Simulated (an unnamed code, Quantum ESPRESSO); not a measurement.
## PbTe (001), rock salt: biaxial strain and the free axis

A thin film takes the in-plane lattice of its substrate and is free along the normal. How do the free axis and the stress follow the misfit? The strained cell has c along the film normal; unstrained it is a = 4.5505 Å, b = 4.5505 Å, c = 6.4353 Å, α = 90.00°, β = 90.00°, γ = 90.00°, with 4 atoms. The symmetry of the cell is held, so distortions that would lower it, which this phase may prefer, aren't tested.

Calculated with Quantum ESPRESSO 7.5, PBEsol, GBRV 1.5 ultrasoft potentials, cutoff 680 eV, Fermi–Dirac smearing 0.02 eV, k-mesh 6×6×5, no spin polarisation, no spin-orbit coupling.

Relaxed positions at 0 %:

```
atom       x       y       z
  Pb  0.0000  0.0000  0.0000
  Pb  0.5000  0.5000  0.5000
  Te  0.0000  0.0000  0.5000
  Te  0.5000  0.5000  0.0000
```

| ε∥ (%) | a (Å) | c (Å) | ε⊥ (%) | σ (GPa, tension positive) |
| --- | --- | --- | --- | --- |
| −3 | 4.4140 | 6.4514 | 0.249 | −4.79 |
| −2 | 4.4595 | 6.4462 | 0.168 | −2.97 |
| 0 | 4.5505 | 6.4356 | 0.004 | 0.01 |
| 1 | 4.5960 | 6.4303 | −0.079 | 1.22 |
| 2 | 4.6415 | 6.4245 | −0.169 | 2.27 |
| 3 | 4.6870 | 6.4178 | −0.273 | 3.17 |

**Question.** A film of this kind shows the reflection with d = c/6 at 2θ = 91.694° (Cu Kα1, λ = 1.5406 Å). What are its in-plane strain and stress?

Least squares with y = y0 + y1 ε + y2 ε² (ε in %) gives ε⊥ = 0.007 + (−0.0861) ε + (−0.0020) ε² and σ = 0.00 + (1.321) ε + (−0.090) ε² GPa. The linear terms put the ratio of free to applied strain at −0.086 and the biaxial modulus at 132 GPa.

Bragg's law gives c = 6λ/(2 sin θ) = 6.4417 Å, so ε⊥ = 0.099 %. Solving the quadratic for the root near zero gives ε∥ = −1.10 % and σ = −1.55 GPa. The run was made at −1 % and its stress is −1.38 GPa.

For a cubic crystal strained in (001), ε⊥/ε∥ = −R with R = 2C12/C11, the modulus is C11 + C12 − 2C12²/C11 = C11(1 + R/2 − R²/2), so C11 = 127 GPa and C12 = 5 GPa.

The negative ε² term means that the crystal stiffens in compression and softens in tension.

The same fit over all rows at other levels or in other programs gives the strain ratio = −0.086 with PBEsol (unnamed code).

Wall times in the study that this comes from, which may hold more runs than are used here (PBEsol, TePb), on shared hosts:

| program | run | atoms | k-mesh | cutoff | hardware | runs | wall time |
| --- | --- | --- | --- | --- | --- | --- | --- |
| unnamed code | cell relaxation | 2 | 8×8×8 | 600 eV | 8 threads of Arm Neoverse N1 | 1 | 5.7 s |
| unnamed code | cell relaxation and bands | 4 | 6×6×5 | 600 eV | 8 threads of Arm Neoverse N1 | 7 | 18 to 26 s each |

[Logs are printed without paths, hosts, clocks, repeated set-up lines and the standing remarks that a program may print on its own settings, such as how far it seeks lower states.]
